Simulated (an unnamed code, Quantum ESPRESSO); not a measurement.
# 1T-SnF2, 1 layer: capacitance across a vacuum gap, part 2 of 5

Wanted: the capacitance of 1T-SnF2, 1 layer by the effective screening medium.

Quantum ESPRESSO 7.5; plane-wave DFT, PBE, GBRV ultrasoft pseudopotentials; geometry by the unnamed code with PAW datasets.

So far: Starting point; Geometry from the unnamed code.

### 3. SCF with pw.x: charge -0.0184 e

ESM with bc3 puts vacuum below and a metal electrode at the cell's upper end, z = c/2, which holds the counter charge and sets the zero of potential. tot_charge counts missing electrons, so a negative value adds electrons. The energies and forces that the log prints for charged cells are not used here.

Level of this step: plane-wave DFT, PBE, GBRV ultrasoft pseudopotentials (Quantum ESPRESSO 7.5).

Input file q0.in:

```
&control
  prefix = 'q0'
  outdir = './out'
  pseudo_dir = './pseudo'
  calculation = 'scf'
  tprnfor = .true.
/
&system
  ibrav = 0
  nat = 3
  ntyp = 2
  ecutwfc = 40
  ecutrho = 200
  occupations = 'smearing'
  smearing = 'fd'
  degauss = 0.004
  assume_isolated = 'esm'
  esm_bc = 'bc3'
  tot_charge = -0.0184
/
&electrons
  conv_thr = 1e-08
  mixing_beta = 0.4
  electron_maxstep = 120
  mixing_mode = 'local-TF'
/
ATOMIC_SPECIES
  F   18.9984  f_pbe_v1.4.uspp.F.UPF
  Sn  118.7100  sn_pbe_v1.4.uspp.F.UPF
CELL_PARAMETERS angstrom
  3.90701133364571 -0.00000000000000 0.00000000000000
  -1.95350566682286 3.38357106781091 -0.00000000000000
  0.00000000000000 -0.00000000000000 18.27496372880000
ATOMIC_POSITIONS crystal
  F   0.666666666667 0.333333333333 0.056946664781
  Sn  0.000000000000 0.000000000000 0.109439643750
  F   0.333333333333 0.666666666667 0.161932018611
K_POINTS automatic
  36 36 1 0 0 0
```

Started as:

```console
OMP_NUM_THREADS=1 mpirun -n 4 pw.x -nk 4 -in q0.in > q0.out
```

Output:

```text
Program PWSCF v.7.5 starts
[citation notice left out]

     Parallel version (MPI & OpenMP), running on       4 processor cores
     Number of MPI processes:                 4
     Threads/MPI process:                     1

     MPI processes distributed on     1 nodes
[...]
Current dimensions of program PWSCF are:
     Max number of different atomic species (ntypx) = 10
     Max number of k-points (npk) =  40000
     Max angular momentum in pseudopotentials (lmaxx) =  4
     Message from routine setup:
     using ibrav=0 with symmetry is DISCOURAGED, use correct ibrav instead

     K-points division:     npool     =       4
     Subspace diagonalization in iterative solution of the eigenvalue problem:
     a serial algorithm will be used

     G-vector sticks info
     --------------------
     sticks:   dense  smooth     PW     G-vecs:    dense   smooth      PW
     Sum         745     595    187                77927    55597    8961

     Using Slab Decomposition

     bravais-lattice index     =            0
     lattice parameter (alat)  =       7.3832  a.u.
     unit-cell volume          =    1630.3209 (a.u.)^3
     number of atoms/cell      =            3
     number of atomic types    =            2
     number of electrons       =        28.02
     number of Kohn-Sham states=           18
     kinetic-energy cutoff     =      40.0000  Ry
     charge density cutoff     =     200.0000  Ry
     scf convergence threshold =      1.0E-08
     mixing beta               =       0.4000
     number of iterations used =            8  local-TF  mixing
     Exchange-correlation=  SLA  PW   PBX  PBC
                           (   1   4   3   4   0   0   0)

     Effective Screening Medium Method
     =================================
     Boundary Conditions: Vacuum-Slab-Metal
     total charge in unit cell        =  -0.0184
     grid points for fit at edges     =        4

     celldm(1)=   7.383181  celldm(2)=   0.000000  celldm(3)=   0.000000
     celldm(4)=   0.000000  celldm(5)=   0.000000  celldm(6)=   0.000000

     crystal axes: (cart. coord. in units of alat)
               a(1) = (   1.000000  -0.000000   0.000000 )
               a(2) = (  -0.500000   0.866025  -0.000000 )
               a(3) = (   0.000000  -0.000000   4.677479 )

     reciprocal axes: (cart. coord. in units 2 pi/alat)
               b(1) = (  1.000000  0.577350  0.000000 )
               b(2) = (  0.000000  1.154701  0.000000 )
               b(3) = (  0.000000  0.000000  0.213790 )

     PseudoPot. # 1 for F  read from file:
     ./pseudo/f_pbe_v1.4.uspp.F.UPF
     Pseudo is Ultrasoft, Zval =  7.0
     Generated by new atomic code, or converted to UPF format
     Using radial grid of  799 points,  4 beta functions with:
                l(1) =   0
                l(2) =   0
                l(3) =   1
                l(4) =   1
     Q(r) pseudized with  8 coefficients,  rinner =    0.950   0.950   0.950

     PseudoPot. # 2 for Sn read from file:
     ./pseudo/sn_pbe_v1.4.uspp.F.UPF
     Pseudo is Ultrasoft + core correction, Zval = 14.0
     Generated by new atomic code, or converted to UPF format
     Using radial grid of  891 points,  6 beta functions with:
                l(1) =   0
                l(2) =   0
                l(3) =   1
                l(4) =   1
                l(5) =   2
                l(6) =   2
     Q(r) pseudized with  8 coefficients,  rinner =    1.350   1.350   1.350
                                                       1.350   1.350

     atomic species   valence    mass     pseudopotential
     F                 7.00    18.99840     F ( 1.00)
     Sn               14.00   118.71000     Sn( 1.00)

      6 Sym. Ops. (no inversion) found

   Cartesian axes

     site n.     atom                  positions (alat units)
         1        F      tau(   1) = (   0.5000000   0.2886751   0.2663668  )
         2        Sn     tau(   2) = (   0.0000000   0.0000000   0.5119016  )
         3        F      tau(   3) = (  -0.0000000   0.5773503   0.7574336  )

     number of k points=   127  Fermi-Dirac smearing, width (Ry)=  0.0040

     Number of k-points >= 100: set verbosity='high' to print them.

     Dense  grid:    77927 G-vectors     FFT dimensions: (  36,  36, 160)

     Smooth grid:    55597 G-vectors     FFT dimensions: (  30,  30, 144)

     Initial potential from superposition of free atoms

     starting charge      27.0000, renormalised to      28.0184

     negative rho (up, down):  4.487E-04 0.000E+00
     Starting wfcs are   17 randomized atomic wfcs +    1 random wfcs

     Self-consistent Calculation

     iteration #  1     ecut=    40.00 Ry     beta= 0.40
     Davidson diagonalization with overlap
     c_bands:  1 eigenvalues not converged
     c_bands:  1 eigenvalues not converged
     ethr =  1.00E-02,  avg # of iterations = 18.1

     negative rho (up, down):  1.813E-03 0.000E+00

     total energy              =    -256.64079344 Ry
     estimated scf accuracy    <       0.32759966 Ry

     iteration #  2     ecut=    40.00 Ry     beta= 0.40
[...]
negative rho (up, down):  1.274E-02 0.000E+00

[...]
total energy              =    -256.57682978 Ry
     estimated scf accuracy    <       0.18490771 Ry

     iteration #  3     ecut=    40.00 Ry     beta= 0.40
[...]
c_bands:  1 eigenvalues not converged
[...]
negative rho (up, down):  2.556E-02 0.000E+00

[...]
total energy              =    -256.60481254 Ry
     estimated scf accuracy    <       0.03889068 Ry

     iteration #  4     ecut=    40.00 Ry     beta= 0.40
[...]
c_bands:  2 eigenvalues not converged
     c_bands:  2 eigenvalues not converged
     c_bands:  2 eigenvalues not converged
     c_bands:  3 eigenvalues not converged
     c_bands:  2 eigenvalues not converged
     c_bands:  2 eigenvalues not converged
     c_bands:  1 eigenvalues not converged
     c_bands:  1 eigenvalues not converged
     c_bands:  1 eigenvalues not converged
     c_bands:  1 eigenvalues not converged
     c_bands:  1 eigenvalues not converged
     c_bands:  1 eigenvalues not converged
     c_bands:  1 eigenvalues not converged
     c_bands:  1 eigenvalues not converged
[...]
c_bands:  2 eigenvalues not converged
     c_bands:  2 eigenvalues not converged
     c_bands:  1 eigenvalues not converged
     c_bands:  2 eigenvalues not converged
     c_bands:  2 eigenvalues not converged
     c_bands:  2 eigenvalues not converged
     c_bands:  2 eigenvalues not converged
     c_bands:  1 eigenvalues not converged
     c_bands:  1 eigenvalues not converged
     c_bands:  1 eigenvalues not converged
     c_bands:  1 eigenvalues not converged
     c_bands:  2 eigenvalues not converged
     c_bands:  2 eigenvalues not converged
     c_bands:  2 eigenvalues not converged
     c_bands:  2 eigenvalues not converged
     c_bands:  2 eigenvalues not converged
     c_bands:  2 eigenvalues not converged
     c_bands:  2 eigenvalues not converged
     c_bands:  2 eigenvalues not converged
     c_bands:  2 eigenvalues not converged
     c_bands:  2 eigenvalues not converged
     c_bands:  2 eigenvalues not converged
     c_bands:  2 eigenvalues not converged
     c_bands:  2 eigenvalues not converged
[...]
negative rho (up, down):  7.316E-04 0.000E+00

[...]
total energy              =    -256.62160561 Ry
     estimated scf accuracy    <       0.00011284 Ry

     iteration # 15     ecut=    40.00 Ry     beta= 0.40
[...]
c_bands:  2 eigenvalues not converged
     c_bands:  2 eigenvalues not converged
     c_bands:  2 eigenvalues not converged
     c_bands:  2 eigenvalues not converged
     c_bands:  1 eigenvalues not converged
     c_bands:  2 eigenvalues not converged
     c_bands:  1 eigenvalues not converged
     c_bands:  2 eigenvalues not converged
     c_bands:  2 eigenvalues not converged
     c_bands:  1 eigenvalues not converged
     c_bands:  1 eigenvalues not converged
     c_bands:  1 eigenvalues not converged
     c_bands:  1 eigenvalues not converged
     c_bands:  1 eigenvalues not converged
     c_bands:  1 eigenvalues not converged
     c_bands:  2 eigenvalues not converged
     c_bands:  2 eigenvalues not converged
     c_bands:  2 eigenvalues not converged
     c_bands:  1 eigenvalues not converged
     c_bands:  1 eigenvalues not converged
     c_bands:  2 eigenvalues not converged
     c_bands:  1 eigenvalues not converged
     c_bands:  1 eigenvalues not converged
     c_bands:  2 eigenvalues not converged
[...]
negative rho (up, down):  4.822E-04 0.000E+00

[...]
total energy              =    -256.62153650 Ry
     estimated scf accuracy    <       0.00002696 Ry

     iteration # 16     ecut=    40.00 Ry     beta= 0.40
[...]
c_bands:  1 eigenvalues not converged
     c_bands:  1 eigenvalues not converged
     c_bands:  1 eigenvalues not converged
     c_bands:  1 eigenvalues not converged
     c_bands:  1 eigenvalues not converged
     c_bands:  2 eigenvalues not converged
     c_bands:  1 eigenvalues not converged
     c_bands:  1 eigenvalues not converged
     c_bands:  1 eigenvalues not converged
     c_bands:  1 eigenvalues not converged
     c_bands:  2 eigenvalues not converged
     c_bands:  1 eigenvalues not converged
     c_bands:  1 eigenvalues not converged
     c_bands:  1 eigenvalues not converged
     c_bands:  1 eigenvalues not converged
     c_bands:  1 eigenvalues not converged
     c_bands:  2 eigenvalues not converged
     c_bands:  1 eigenvalues not converged
     c_bands:  1 eigenvalues not converged
     c_bands:  1 eigenvalues not converged
     c_bands:  2 eigenvalues not converged
[...]
negative rho (up, down):  3.619E-04 0.000E+00

[...]
total energy              =    -256.62155790 Ry
     estimated scf accuracy    <       0.00000354 Ry

     iteration # 17     ecut=    40.00 Ry     beta= 0.40
[...]
c_bands:  1 eigenvalues not converged
     c_bands:  1 eigenvalues not converged
     c_bands:  1 eigenvalues not converged
     c_bands:  2 eigenvalues not converged
     c_bands:  2 eigenvalues not converged
     c_bands:  2 eigenvalues not converged
     c_bands:  2 eigenvalues not converged
[...]
negative rho (up, down):  3.030E-04 0.000E+00

[...]
total energy              =    -256.62163680 Ry
     estimated scf accuracy    <       0.00000145 Ry

     iteration # 18     ecut=    40.00 Ry     beta= 0.40
[...]
c_bands:  1 eigenvalues not converged
     c_bands:  1 eigenvalues not converged
     c_bands:  2 eigenvalues not converged
     c_bands:  1 eigenvalues not converged
[...]
negative rho (up, down):  2.941E-04 0.000E+00

[...]
total energy              =    -256.62162334 Ry
     estimated scf accuracy    <       0.00000330 Ry

     iteration # 19     ecut=    40.00 Ry     beta= 0.40
[...]
c_bands:  1 eigenvalues not converged
     c_bands:  1 eigenvalues not converged
[...]
negative rho (up, down):  2.481E-04 0.000E+00

[...]
total energy              =    -256.62161987 Ry
     estimated scf accuracy    <       0.00000021 Ry

     iteration # 20     ecut=    40.00 Ry     beta= 0.40
[...]
c_bands:  1 eigenvalues not converged
     c_bands:  1 eigenvalues not converged
[...]
negative rho (up, down):  2.539E-04 0.000E+00

[...]
total energy              =    -256.62163365 Ry
     estimated scf accuracy    <       0.00000013 Ry

     iteration # 21     ecut=    40.00 Ry     beta= 0.40
[...]
c_bands:  1 eigenvalues not converged
     c_bands:  1 eigenvalues not converged
[...]
negative rho (up, down):  2.516E-04 0.000E+00

[...]
total energy              =    -256.62164596 Ry
     estimated scf accuracy    <       0.00000005 Ry

     iteration # 22     ecut=    40.00 Ry     beta= 0.40
[...]
c_bands:  1 eigenvalues not converged
     c_bands:  2 eigenvalues not converged
[...]
negative rho (up, down):  2.470E-04 0.000E+00

[...]
total energy              =    -256.62164056 Ry
     estimated scf accuracy    <       0.00000003 Ry

     iteration # 23     ecut=    40.00 Ry     beta= 0.40
[...]
negative rho (up, down):  2.345E-04 0.000E+00

[...]
End of self-consistent calculation

     Number of k-points >= 100: set verbosity='high' to print the bands.

     the Fermi energy is    -2.3460 ev

!    total energy              =    -256.62164541 Ry
     estimated scf accuracy    <          5.1E-09 Ry
     smearing contrib. (-TS)   =      -0.00018282 Ry
     internal energy E=F+TS    =    -256.62146259 Ry

     The total energy is F=E-TS. E is the sum of the following terms:
     one-electron contribution =   -5371.65497882 Ry
     hartree contribution      =    2693.77950260 Ry
     xc contribution           =     -61.64440423 Ry
     ewald contribution        =    2482.89841786 Ry

     convergence has been achieved in  23 iterations

     negative rho (up, down):  2.345E-04 0.000E+00

     Forces acting on atoms (cartesian axes, Ry/au):

     atom    1 type  1   force =     0.00000000    0.00000000    0.00081803
     atom    2 type  2   force =     0.00000000    0.00000000   -0.00274919
     atom    3 type  1   force =     0.00000000    0.00000000    0.00204059

     Total force =     0.003520     Total SCF correction =     0.000124

[...]
=------------------------------------------------------------------------------=
   JOB DONE.
=------------------------------------------------------------------------------=
[...]
```

Read from the output:

| Quantity | Value |
| --- | --- |
| Fermi energy | -2.346 eV |
| vacuum line at the lower end of the cell, over the Fermi level | 3.799 eV |
| slope of the potential above | -0.2528 eV/Å |
| vacuum line at the upper end of the cell, over the Fermi level | 2.345 eV |

Electrostatic potential energy of an electron; zero at the Fermi level. Table of potential energy, planar mean by z:

| z (Å) | potential energy, planar mean (eV) |
| --- | --- |
| -9.0 | 3.80 |
| -8.5 | 3.80 |
| -8.0 | 3.80 |
| -7.5 | 3.80 |
| -7.0 | 3.80 |
| -6.5 | 3.80 |
| -6.0 | 3.80 |
| -5.5 | 3.80 |
| -5.0 | 3.80 |
| -4.5 | 3.80 |
| -4.0 | 3.80 |
| -3.5 | 3.80 |
| -3.0 | 3.80 |
| -2.5 | 3.80 |
| -2.0 | 3.80 |
| -1.5 | 3.80 |
| -1.0 | 3.78 |
| -0.5 | 3.73 |
| 0.0 | 3.43 |
| 0.5 | 1.40 |
| 1.0 | -5.44 |
| 1.5 | -8.97 |
| 2.0 | -11.9 |
| 2.5 | -8.93 |
| 3.0 | -5.47 |
| 3.5 | 1.29 |
| 4.0 | 3.24 |
| 4.5 | 3.43 |
| 5.0 | 3.37 |
| 5.5 | 3.26 |
| 6.0 | 3.13 |
| 6.5 | 3.01 |
| 7.0 | 2.88 |
| 7.5 | 2.76 |
| 8.0 | 2.63 |
| 8.5 | 2.51 |
| 9.0 | 2.38 |

The run needed 23 iterations to bring the estimated error under 1e-08 Ry.

Inside the slab this potential holds the local part of the pseudopotentials, which can be repulsive at the nuclei; only its value in the vacuum has a meaning of its own.

Gauss's law asks for a slope of 180.95 q/A = -0.252 eV/Å in the gap; the run gives -0.253.

### 4. SCF with pw.x: charge -0.0092 e

The charge is stepped; where the run before has converged, its density is the start.

q1.in, as its differences from the input of step 3:

```diff
@@ -1,3 +1,3 @@
 &control
-  prefix = 'q0'
+  prefix = 'q1'
   outdir = './out'
@@ -18,3 +18,3 @@
   esm_bc = 'bc3'
-  tot_charge = -0.0184
+  tot_charge = -0.0092
 /
@@ -25,2 +25,3 @@
   mixing_mode = 'local-TF'
+  startingpot = 'file'
 /
```

Started as:

```console
cp -r out/q0.save out/q1.save
OMP_NUM_THREADS=1 mpirun -n 4 pw.x -nk 4 -in q1.in > q1.out
```

Output:

```text
[banner, memory and clock lines left out]
Program PWSCF v.7.5 starts
[...]
Message from routine setup:
[...]
number of electrons       =        28.01
     number of Kohn-Sham states=           18
     kinetic-energy cutoff     =      40.0000  Ry
     charge density cutoff     =     200.0000  Ry
[...]
number of k points=   127  Fermi-Dirac smearing, width (Ry)=  0.0040
[...]
Dense  grid:    77927 G-vectors     FFT dimensions: (  36,  36, 160)
[...]
The initial density is read from file :
[...]
negative rho (up, down):  2.344E-04 0.000E+00
     Starting wfcs are   17 randomized atomic wfcs +    1 random wfcs
[...]
negative rho (up, down):  1.751E-04 0.000E+00
[...]
estimated scf accuracy    <       0.00046912 Ry
[...]
negative rho (up, down):  1.243E-04 0.000E+00
[...]
estimated scf accuracy    <       0.00022522 Ry
[...]
negative rho (up, down):  1.150E-04 0.000E+00
[...]
estimated scf accuracy    <       0.00004436 Ry
[...]
negative rho (up, down):  1.128E-04 0.000E+00
[...]
estimated scf accuracy    <       0.00001204 Ry
[...]
negative rho (up, down):  1.090E-04 0.000E+00
[...]
estimated scf accuracy    <       0.00000516 Ry
[...]
negative rho (up, down):  1.150E-04 0.000E+00
[...]
estimated scf accuracy    <       0.00000184 Ry
[...]
negative rho (up, down):  1.269E-04 0.000E+00
[...]
estimated scf accuracy    <       0.00000118 Ry
[...]
negative rho (up, down):  1.486E-04 0.000E+00
[...]
estimated scf accuracy    <       0.00000031 Ry
[...]
negative rho (up, down):  2.031E-04 0.000E+00
[...]
estimated scf accuracy    <       0.00000014 Ry
[...]
negative rho (up, down):  2.166E-04 0.000E+00
[...]
estimated scf accuracy    <       0.00000006 Ry
[...]
negative rho (up, down):  2.384E-04 0.000E+00
[...]
estimated scf accuracy    <       0.00000004 Ry
[...]
negative rho (up, down):  2.442E-04 0.000E+00
[...]
the Fermi energy is    -3.0793 ev
!    total energy              =    -256.61981019 Ry
     estimated scf accuracy    <          3.8E-09 Ry
     smearing contrib. (-TS)   =      -0.00011663 Ry
     internal energy E=F+TS    =    -256.61969356 Ry
[...]
one-electron contribution =   -5370.21311818 Ry
     hartree contribution      =    2692.33554100 Ry
     xc contribution           =     -61.64053424 Ry
     ewald contribution        =    2482.89841786 Ry
     convergence has been achieved in  12 iterations
     negative rho (up, down):  2.442E-04 0.000E+00
[...]
Total force =     0.001771     Total SCF correction =     0.000101
[...]
```

Read from the output:

```
Fermi energy                                                   : -3.079 eV
vacuum line at the lower end of the cell, over the Fermi level : 3.808 eV
slope of the potential above                                   : -0.1264 eV/Å
vacuum line at the upper end of the cell, over the Fermi level : 3.079 eV
```

The electrode's potential over the Fermi level goes from 2.345 to 3.079 eV, the far face's from 3.799 to 3.808 eV.

(Continued in part 3 of 5.)

[Logs are printed without paths, hosts, clocks, repeated set-up lines and the standing remarks that a program may print on its own settings, such as how far it seeks lower states.]

[Hosts, paths, dates, database ids (printed as entryN), source tags and the programs' standing remarks are cut or masked in the printed files.]

[Maps of the electrostatic potential energy from the unnamed code leave out the sawtooth potential of an applied field or a dipole correction, so their vacuum need not be flat; planar profiles and work functions include it.]
